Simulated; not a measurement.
# Mo2CO2 monolayer: a soft mode frozen in

Aim: this structure of Mo2CO2 monolayer is to be tested for unstable modes, and one is followed downhill.

Calculated with an electronic-structure code; DFT LDA, scalar-relativistic, plane waves, PAW.

## 1. Starting point

The cell holds 5 atoms: 1 C, 2 Mo and 2 O. Cell: a = 3.047 Å, b = 3.047 Å, c = 32.600 Å, α = 90.0°, β = 90.0°, γ = 120.0°. Vacuum lies along c.

## 2. The dispersion

The cell comes from relaxations at this level that are not shown. Stability and thermal properties need the whole zone. Linear response on a 4×4×1 q mesh gives force constants as far as a supercell of that size would.

File input.yaml:

```yaml
crystal:
  lattice:
    - [3.0473603928, 0.0, 0.0]
    - [-1.5236801964, 2.6390915146, 0.0]
    - [0.0, 0.0, 32.6]
  atoms:
    - { symbol: C, position: [0.0, 0.0, 0.3067484663] }
    - { symbol: Mo, position: [0.3333333333, 0.6666666667, 0.3407459856] }
    - { symbol: Mo, position: [0.6666666667, 0.3333333333, 0.2727509469] }
    - { symbol: O, position: [0.6666666667, 0.3333333333, 0.3742147815] }
    - { symbol: O, position: [0.3333333333, 0.6666666667, 0.239282151] }
  periodic: [true, true, false]
kpoints:
  mp_grid: { grid: [20, 20, 1] }
hamiltonian:
  xc: lda
scf:
  occupations: { method: methfessel_paxton, width: 0.15 }
output:
  eigenvalues: true
phonons:
  method: dfpt
  qmesh: [4, 4, 1]
  temperatures: { t_max: 1000, t_step: 50 }
  qpath:
    path:
      - [0.0, 0.0, 0.0]
      - [0.5, 0.0, 0.0]
      - [0.33333333, 0.33333333, 0.0]
      - [0.0, 0.0, 0.0]
    npoints: 10
```

On the command line:

```bash
$ dft run input.yaml --threads 8 --pin off --max-ram 14336MiB --backend cpu --events-out ev --progress --plain --runs-dir out
```

Numbers of over 12 decimals in the logs are rounded to 6 here.

Log:

```text
Warning: crystal.symmetry: narrowed to the stabiliser of the run's FFT grids — unitary ops 12 → 6. A phonons.method: dfpt run fills in the rows of the dynamical matrix that it does not solve by its symmetry operations, which is exact only for operations that map its FFT grids onto themselves: filled in by any other, the frequencies could depend on the order in which like atoms are typed, or, by more than the grids' own error, on where the crystal sits among the grids' points. Excluded: 6 operations. The run can therefore solve more perturbations, solve them on more k-points, or both, and cost more. [rest of the remark cut]
Engine: dft, aarch64-unknown-linux-gnu
Pseudopotentials: kind: paw
Pseudopotential: C, paw, valence charge 4, recommended cutoff 420 eV (normal), C.paw
Pseudopotential: Mo, paw, valence charge 14, recommended cutoff 420 eV (normal), Mo.paw
Pseudopotential: O, paw, valence charge 6, recommended cutoff 420 eV (normal), O.paw
Functional definition: SPW92
  exchange = slater_x
  correlation = pw_c
Crystal: 5 atoms, lattice volume = 262.178 Å³
Basis set: ecut = 420 eV, 5089 PW (Γ), exchange–correlation on 48×48×450 points (8 copies of the dense FFT grid, shifted against one another)
Bands: 27, of which v1, the nominal top of the filled ones, is band 22 counted from 1 (21 counted from 0)
Symmetry: 12 space group operations
k-points: 44 of 400 (irreducible under 6 space group operations, time reversal used)
Non-local potential: C, projectors of the file, l = 0: 2, l = 1: 2, l = 2: 1
Non-local potential: Mo, projectors of the file, l = 0: 3, l = 1: 2, l = 2: 2, l = 3: 1
Non-local potential: O, projectors of the file, l = 0: 2, l = 1: 2, l = 2: 1
PAW form: soft (Blöchl's): semilocal exchange-correlation on the pseudo side does not see the compensation charge
PAW frozen core: C, regenerated for the run's functional, and the local potential with it (the file was generated under x = pbe(κ = 0.804, μ = 0.219515), c = pbe(β = 0.066725))
PAW frozen core: Mo, regenerated for the run's functional, and the local potential with it (the file was generated under x = pbe(κ = 0.804, μ = 0.219515), c = pbe(β = 0.066725))
PAW frozen core: O, regenerated for the run's functional, and the local potential with it (the file was generated under x = pbe(κ = 0.804, μ = 0.219515), c = pbe(β = 0.066725))
PAW one-centre angular grid: C, 110 points (default); XC on 64 Gauss nodes
PAW one-centre angular grid: Mo, 590 points (default); XC on 64 Gauss nodes
PAW one-centre angular grid: O, 110 points (default); XC on 64 Gauss nodes
Initial density: superposition of atomic densities (neutral atoms: chi_scale 0, normalization atom), corrected by the library's trained network
Initial wavefunctions: pseudopotential atomic-orbital guess
Functional: x = slater, c = lda
SCF iter   1: F=—  HF=-11038.927509 eV  |F-HF|=—  |Δ(HF+E_count)|=         —  Δρ=5.48e-3  dr2=4.83e-2  ethr=1.77e-3  ⟨swp⟩=13.3  Hψ=9619  notcnv=0
preconditioner: auto → LDOS  [metal: Δε(μ)=0.053 eV  Ē_g=8.734 eV  σ=0.150 eV  W_gap=0.28  n_scr=20 (ndim 8)  ℏωp=12.1 eV  f_vac=0.782  D(μ)=2.13/eV (n_scr^D=12)  β→1.0]
SCF iter   2: F=—  HF=-11038.920473 eV  |F-HF|=—  |Δ(HF+E_count)|=   7.04e-3  S|Δr|=    0.00e0  Δρ=2.46e-3  dr2=1.10e-2  ethr=1.10e-4  ⟨swp⟩=3.2  Hψ=3489  notcnv=0
SCF iter   3: F=—  HF=-11038.916854 eV  |F-HF|=—  |Δ(HF+E_count)|=   3.62e-3  S|Δr|=    0.00e0  Δρ=4.05e-4  dr2=5.07e-4  ethr=2.50e-5  ⟨swp⟩=3.2  Hψ=2742  notcnv=0
SCF iter   4: F=—  HF=-11038.916844 eV  |F-HF|=—  |Δ(HF+E_count)|=   1.04e-5  S|Δr|=    0.00e0  Δρ=8.73e-5  dr2=1.47e-5  ethr=1.15e-6  ⟨swp⟩=3.6  Hψ=2831  notcnv=0
SCF iter   5: F=—  HF=-11038.916842 eV  |F-HF|=—  |Δ(HF+E_count)|=   1.86e-6  S|Δr|=    0.00e0  Δρ=1.47e-5  dr2=3.47e-7  ethr=3.34e-8  ⟨swp⟩=3.4  Hψ=2845  notcnv=0
SCF iter   6: F=—  HF=-11038.916841 eV  |F-HF|=—  |Δ(HF+E_count)|=   1.23e-6  S|Δr|=    0.00e0  Δρ=3.06e-6  dr2=1.38e-8  ethr=7.89e-10  ⟨swp⟩=4.0  Hψ=3258  notcnv=0
SCF iter   7: F=—  HF=-11038.916841 eV  |F-HF|=—  |Δ(HF+E_count)|=   1.22e-7  S|Δr|=    0.00e0  Δρ=6.74e-7  dr2=7.73e-10  ethr=3.14e-11  ⟨swp⟩=3.7  Hψ=3061  notcnv=0
SCF iter   8: F=—  HF=-11038.916841 eV  |F-HF|=—  |Δ(HF+E_count)|=   2.65e-8  S|Δr|=    0.00e0  Δρ=1.74e-7  dr2=4.85e-11  ethr=1.76e-12  ⟨swp⟩=3.8  Hψ=3085  notcnv=0
SCF iter   9: F=-11038.916841 eV  HF=-11038.916841 eV  |F-HF|=8.73e-11  |Δ(HF+E_count)|=   1.03e-9  S|Δr|=    0.00e0  Δρ=4.40e-8  dr2=2.82e-12  ethr=1.00e-12  ⟨swp⟩=16.2  Hψ=10822  notcnv=0
SCF 1 converged in 9 iterations: F = -11038.916841 eV  dr2 = 2.82e-12
  greatest PAW one-centre occupation: 0.999 electrons in one spin orbital (limit 2), on the Mo atom at site 2 (counted from 0), in its partial waves of l = 0
phonons: the bands overlap, so this run is a metal and interpolates without the dipole-dipole term. If the crystal is really an insulator or semiconductor, its LO-TO splitting is missing
NSCF: frozen V_eff on 44 k-points
NSCF: frozen V_eff on 111 k-points
DFPT response loops at q = (0, 0, 0) (fractional): preconditioner auto → none (partly filled bands, converged f_vac=0.779); β = 0.50; Broyden in place of MSR1
NSCF: frozen V_eff on 420 k-points
DFPT response loops at q = (0, 0.25, 0) (fractional): mixed as the last ones told, above
NSCF: frozen V_eff on 222 k-points
DFPT response loops at q = (0, -0.5, 0) (fractional): mixed as the last ones told, above
NSCF: frozen V_eff on 800 k-points
DFPT response loops at q = (0.25, 0.25, 0) (fractional): mixed as the last ones told, above
SCF converged after 9 iterations
Stability not checked: this state was not tested for a lower state beside it, because cold or Methfessel-Paxton smearing, or corrected tetrahedra, fill the levels in a way that the test cannot read (fill_not_monotonic; see scf.lower_state_search)
Free energy (F): -11038.916841 eV
Harris-Foulkes:  -11038.916841 eV  (|F-HF|=8.73e-11)
Internal energy: -11038.915890 eV  (E = F + TS)
E sigma→0 (E₀):  -11038.916603 eV
Entropy (-TS):   -0.000951 eV (-0.190 meV/atom)
Fermi energy:    -6.491605 eV
--- Per-component energies (eV) ---
  E_band       = -1174.076027
  E_kinetic    = 1324.556274
  E_local      = -141763.650741  (includes V_loc(G=0)·N_el)
  E_nonlocal   = 420.577804
  E_hartree    = 69961.281538
  E_xc         = -559.032853
  E_vxc        = -705.035653  (∫ρ·V_xc dr)
  E_paw        = -6562.746504  (= ΣΔE_a)
  E_vpaw       = -373.091745  (= ΣTr[D̂ρ^β])
  E_aug_tail   = 0.005035  (compensation charges beyond the density's cutoff)
  E_ewald      = 66138.891249
  E_core_change = 1.202308  (= ΣΔE_core)
  E_smearing   = -0.000951  (= −TS)
  E_closure    = -0.000000  (closes the sum)
  Σ components = -11038.916841   (vs F -11038.916841, Δ=0.00e0)
--- Band table (eV; the first three rows and the last of 44) ---
  k-point 0: bands = [... 18 lower, -8.9131, -8.9131, -8.8553, -8.8553, -7.0742, -6.2035, -6.2035, -4.5113, ... 1 higher]
  k-point 1: bands = [... 18 lower, -9.3618, -8.9844, -8.4935, -8.4043, -7.0874, -6.1714, -6.1276, -4.4790, ... 1 higher]
  k-point 2: bands = [... 18 lower, -9.7906, -8.8961, -8.3485, -7.9761, -6.9997, -6.0554, -5.9724, -4.4924, ... 1 higher]
  k-point 43: bands = [... 18 lower, -10.8300, -10.5084, -7.2591, -6.8952, -6.8858, -4.9392, -4.8461, -4.2754, ... 1 higher]
--- Phonons (Γ-DFPT): 10 representative perturbations + reference (Σ response iterations 49) ---
  ASR residual: 6.514e-5 → 0.000e0 eV/Å²; symmetrization residual: 1.073e-5 eV/Å²
  The last average, over the group as it would stand without the narrowing to the FFT grids, took up to 2.452e-6 eV/Å² of the zone centre's force constants
  ASR residual per site (eV/Å²): 3.53e-5 4.23e-5 4.21e-5 6.33e-5 6.51e-5
  Γ frequencies (cm⁻¹): 0.00 0.00 0.00 153.14 153.14 274.46 335.32 335.32 359.94 359.94 541.54 553.21 655.31 772.47 772.47
--- Phonons (arbitrary-q DFPT): 4 irreducible q on the 4×4×1 mesh ---
  q = [0.0000, 0.0000, 0.0000] (star 1, of the zone-centre solve; hermiticity 7.44e-7, symmetrization 2.13e-13, taken by the last average 8.50e-8): -0.00 0.00 0.00 153.14 153.14 274.46 335.32 335.32 359.94 359.94 541.54 553.21 655.31 772.47 772.47
  q = [0.0000, 0.2500, 0.0000] (star 6, 15 solved perturbations on 210 of 400 k-point pairs; hermiticity 5.83e-7, symmetrization 2.11e-11, taken by the last average 3.08e-7): -58.04 -12.56 87.68 136.11 146.33 237.70 343.10 346.30 373.48 403.68 513.49 524.57 661.26 771.22 773.30
  q = [0.0000, -0.5000, 0.0000] (star 3, 15 solved perturbations on 111 of 400 k-point pairs; hermiticity 6.36e-7, symmetrization 4.03e-11, taken by the last average 1.69e-7): -122.02 -106.37 94.62 140.03 150.70 255.64 348.46 359.27 395.22 411.79 500.47 506.24 661.55 761.47 769.39
  q = [0.2500, 0.2500, 0.0000] (star 6, 10 solved perturbations in 3050 linear systems a pass and spin channel, the states on 400 of 400 k-point pairs; hermiticity 5.01e-7, symmetrization 3.93e-11, taken by the last average 2.45e-7): -157.44 -91.72 87.46 141.38 174.28 264.48 335.25 380.36 395.18 397.55 495.22 499.13 647.65 765.74 780.03
  sum rule: each row above includes the acoustic sum rule's correction from the zone centre's row sums; it moved no ω² by more than (1.05 cm⁻¹)²
  mesh force constants: q→R imaginary residual 5.34e-18; ASR residual 6.514e-5 → 0.000e0 eV/Å²; symmetrization residual 2.132e-14 eV/Å²
  interpolated dispersion: 31 rows × 15 modes
  density of states and harmonic sums: on the 24×24×1 q-mesh, interpolated from the force constants of a 4×4×1 supercell (no non-analytic term)
  largest difference from the sums on the solved wave vectors: F 1.05e-1 eV, S 1.40e-4 and C_V 3.55e-5 eV/K
  zero-point energy: 0.331886 eV/cell   skipped modes (ω ≤ 0): 101, of them read as no rigid motion or as one in doubt: 98 (1.646e0 modes/cell left out, lowest -157.44 cm⁻¹)   left out of the sums: 1.10e-1 of the cell's modes: C_V's classical limit lies that fraction below 3 k_B per atom; for a crystal, a wire or a layer, F and S can be off by more, and a phonons.interpolated_qmesh denser along its periods is the remedy for the sampling
```

It took 19 min on 8 threads of Arm Neoverse V2, shared host; peak memory 5.4 GiB.

In the SCF lines HF is the Harris–Foulkes energy and dr2 the Hartree energy of the density residual, in eV; the loop may stop once dr2 is under the threshold and the program's other checks hold. Hψ counts applications of the Hamiltonian.

This run has no spin polarisation, although Mo can carry a moment.

Numbers from this step:

```yaml
gap_on_the_k_mesh: 0 eV
sum_rule_residual_before_enforcement: 6.51e-5 eV/Å²
lowest_frequency_on_the_path: -158.3 cm⁻¹
point_group: -3m
highest_frequency_on_the_path_or_at_a_solved_wavevector: 780.1 cm⁻¹
area_per_atom: 1.608 Å²
highest_optical_mode_at_the_zone_centre_no_lo_to_term: 772.5 cm⁻¹
lowest_optical_zone_centre_mode: 153.1 cm⁻¹
lowest_mode_on_the_q_mesh_acoustic_modes_at_gamma_apart: -157.4 cm⁻¹
```

Frequencies (cm⁻¹) solved at each irreducible wavevector; negative means imaginary. Frequencies by wavevector, by row:

```csv
q in reciprocal lattice units,star,mode 1,mode 2,mode 3,mode 4,mode 13,mode 14,mode 15
0 0 0,1,0,0,0,153.1,655.3,772.5,772.5
0 0.25 0,6,-58,-12.6,87.7,136.1,661.3,771.2,773.3
0 -0.5 0,3,-122,-106.4,94.6,140,661.5,761.5,769.4
0.25 0.25 0,6,-157.4,-91.7,87.5,141.4,647.6,765.7,780
```

Interpolated from a 4×4×1 q mesh. The phonon branches at the labelled points (cm⁻¹):

```
  point  branch 1  branch 2  branch 3  branch 4  branch 12  branch 13  branch 14  branch 15
      Γ         0         0         0       153        553        655        772        772
halfway       -58       -13        88       136        525        661        771        773
      M      -122      -106        95       140        506        662        762        769
halfway      -140      -112        83       150        497        649        765        775
      K      -118       -86       -86       174        490        636        774        774
halfway      -124        58        86       133        516        660        768        778
      Γ         0         0         0       153        553        655        772        772
```

Symmetry leaves 4 wavevectors to solve. The lowest mode among them, the acoustic zeros apart, lies at q = (0.25, 0.25, 0) and is imaginary, 157.4i cm⁻¹, so the energy falls along it.

## 3. The mode frozen in, largest atomic shift 0 Å

The mode followed lies at q = (0, -0.5, 0) with frequency 122.0i cm⁻¹, one of the unstable modes though not the softest. At small amplitude the distorted cell has space group no. 13 by a symmetry search on the positions. The undistorted cell that holds it gives the zero of energy on the same k mesh.

System of this step: Mo2CO2 monolayer. The cell holds 10 atoms: 2 C, 4 Mo and 4 O. Its edges and angles: a = 3.047 Å, b = 5.278 Å, c = 32.600 Å, α = 90.0°, β = 90.0°, γ = 90.0°. It derives from Mo2CO2. Vacuum lies along c.

File input.yaml:

```yaml
crystal:
  lattice:
    - [3.0473603928, 0.0, 0.0]
    - [0.0, 5.2781830292, 0.0]
    - [0.0, 0.0, 32.6]
  atoms:
    - { symbol: C, position: [0.0, 0.0, 0.3067484663] }
    - { symbol: C, position: [0.5, 0.5, 0.3067484663] }
    - { symbol: Mo, position: [0.0, 0.3333333333, 0.3407459856] }
    - { symbol: Mo, position: [0.5, 0.8333333333, 0.3407459856] }
    - { symbol: Mo, position: [0.5, 0.1666666667, 0.2727509469] }
    - { symbol: Mo, position: [1.0, 0.6666666667, 0.2727509469] }
    - { symbol: O, position: [0.5, 0.1666666667, 0.3742147815] }
    - { symbol: O, position: [1.0, 0.6666666667, 0.3742147815] }
    - { symbol: O, position: [0.0, 0.3333333333, 0.239282151] }
    - { symbol: O, position: [0.5, 0.8333333333, 0.239282151] }
  periodic: [true, true, false]
kpoints:
  mp_grid: { grid: [12, 8, 1] }
hamiltonian:
  xc: lda
scf:
  occupations: { method: methfessel_paxton, width: 0.15 }
output:
  forces: true
  stress: true
  eigenvalues: true
```

Log:

```text
[...]
Crystal: 10 atoms, lattice volume = 524.356 Å³
Basis set: ecut = 420 eV, 10235 PW (Γ)
Bands: 54, of which v1, the nominal top of the filled ones, is band 44 counted from 1 (43 counted from 0)
Symmetry: 8 space group operations
[...]
k-points: 35 of 96
[...]
k-point 0: bands = [... 40 lower, -8.8567, -8.8563, -8.7846, -7.0772, -6.2069, -6.2066, -6.1709, -6.1388, ... 6 higher]
  k-point 1: bands = [... 40 lower, -8.7970, -8.4354, -8.2926, -7.0854, -6.2494, -6.1552, -6.1095, -6.0949, ... 6 higher]
  k-point 2: bands = [... 40 lower, -8.7815, -8.3475, -7.7978, -6.8876, -6.5268, -5.9666, -5.9578, -5.8980, ... 6 higher]
  k-point 34: bands = [... 40 lower, -8.7849, -8.7849, -6.1711, -6.1711, -6.1388, -6.1388, -5.1996, -5.1996, ... 6 higher]
[key lines of the parts left out:]
SCF converged after 7 iterations
Free energy (F): -22077.837133 eV
Fermi energy:    -6.483455 eV
P = ½ c Tr σ = -0.0369 N/m
```

Elapsed: 9.8 s, on 8 threads; peak memory 2 GiB.

Numbers from this step:

| Property | Result |
| --- | --- |
| energy from the undistorted cell | 0 meV/atom |

## 4. The mode frozen in, largest atomic shift 0.08 Å

The atoms are moved along the unstable eigenvector, the largest shift by 0.08 Å, with the cell fixed.

File input.yaml:

```yaml
crystal:
  lattice:
    - [3.0473603928, 0.0, 0.0]
    - [0.0, 5.2781830292, 0.0]
    - [0.0, 0.0, 32.6]
  atoms:
    - { symbol: C, position: [-0.0262522281, 0.0, 0.3067484663] }
    - { symbol: C, position: [0.5262522281, 0.5, 0.3067484663] }
    - { symbol: Mo, position: [0.024544292, 0.3333333333, 0.3407459856] }
    - { symbol: Mo, position: [0.475455708, 0.8333333333, 0.3407459856] }
    - { symbol: Mo, position: [0.475455708, 0.1666666667, 0.2727509469] }
    - { symbol: Mo, position: [1.024544292, 0.6666666667, 0.2727509469] }
    - { symbol: O, position: [0.5108212546, 0.1666666667, 0.3742147815] }
    - { symbol: O, position: [0.9891787454, 0.6666666667, 0.3742147815] }
    - { symbol: O, position: [-0.0108212546, 0.3333333333, 0.239282151] }
    - { symbol: O, position: [0.5108212546, 0.8333333333, 0.239282151] }
  periodic: [true, true, false]
kpoints:
  mp_grid: { grid: [12, 8, 1] }
hamiltonian:
  xc: lda
scf:
  occupations: { method: methfessel_paxton, width: 0.15 }
output:
  forces: true
  stress: true
  eigenvalues: true
```

Log:

```text
[...]
Crystal: 10 atoms, lattice volume = 524.356 Å³
Basis set: ecut = 420 eV, 10235 PW (Γ)
Bands: 54, of which v1, the nominal top of the filled ones, is band 44 counted from 1 (43 counted from 0)
Symmetry: 4 space group operations
[...]
k-points: 35 of 96
[...]
k-point 0: bands = [... 40 lower, -8.8560, -8.8319, -8.7365, -7.2433, -6.2674, -6.1944, -6.1009, -5.9805, ... 6 higher]
  k-point 1: bands = [... 40 lower, -8.7792, -8.4075, -8.2729, -7.2742, -6.2474, -6.1152, -6.0417, -6.0296, ... 6 higher]
  k-point 2: bands = [... 40 lower, -8.7519, -8.3206, -7.8153, -7.1979, -6.2483, -6.1206, -5.8811, -5.8796, ... 6 higher]
  k-point 34: bands = [... 40 lower, -8.7814, -8.7814, -6.1485, -6.1485, -6.0591, -6.0591, -5.1494, -5.1494, ... 6 higher]
[key lines of the parts left out:]
SCF converged after 7 iterations
Free energy (F): -22077.877263 eV
Fermi energy:    -6.438365 eV
P = ½ c Tr σ = 0.1189 N/m
```

Elapsed: 9.6 s, on 8 threads; peak memory 1.9 GiB; 74 s of CPU time.

This step gave:

```yaml
energy_from_the_undistorted_cell: -3.863 meV/atom
```

The energy, extrapolated to zero smearing, is -3.86 meV/atom against the undistorted cell.

## 5. Energy along the mode, all amplitudes (two of the runs are shown above)

An imaginary frequency means negative curvature, so the energy should fall and then rise again as anharmonic terms take over.

This step gave:

```
depth at the lowest point sampled  : 3.863 meV/atom
largest atomic shift at that point : 0.08 Å
```

The energy from the parent by largest atomic shift:

```csv
largest atomic shift (Å),energy from the parent (meV/atom)
0.0000,0
0.0400,-1.30
0.0800,-3.86
0.1400,-1.27
0.2200,25.5
```

Displacement at unit largest shift by atom:

```csv
atom,x (Å),y (Å),z (Å),size
C1,-1.00,0.00,0.00,1.00
C2,1.00,0.00,0.00,1.00
Mo3,0.94,0.00,0.00,0.94
Mo4,-0.94,0.00,0.00,0.94
Mo5,-0.94,0.00,0.00,0.94
Mo6,0.94,0.00,0.00,0.94
O7,0.41,0.00,0.00,0.41
O8,-0.41,0.00,0.00,0.41
O9,-0.41,0.00,0.00,0.41
O10,0.41,0.00,0.00,0.41
```

The lowest of the steps tried is at 0.08 Å, 3.86 meV/atom below the parent; the bottom of the well need not coincide with a step.

[end of part 1 of 3]

[Logs are printed without paths, hosts, clocks, repeated set-up lines and the standing remarks that a program may print on its own settings, such as how far it seeks lower states.]

[Hosts, paths, dates, database ids (printed as entryN), source tags and the programs' standing remarks are cut or masked in the printed files.]
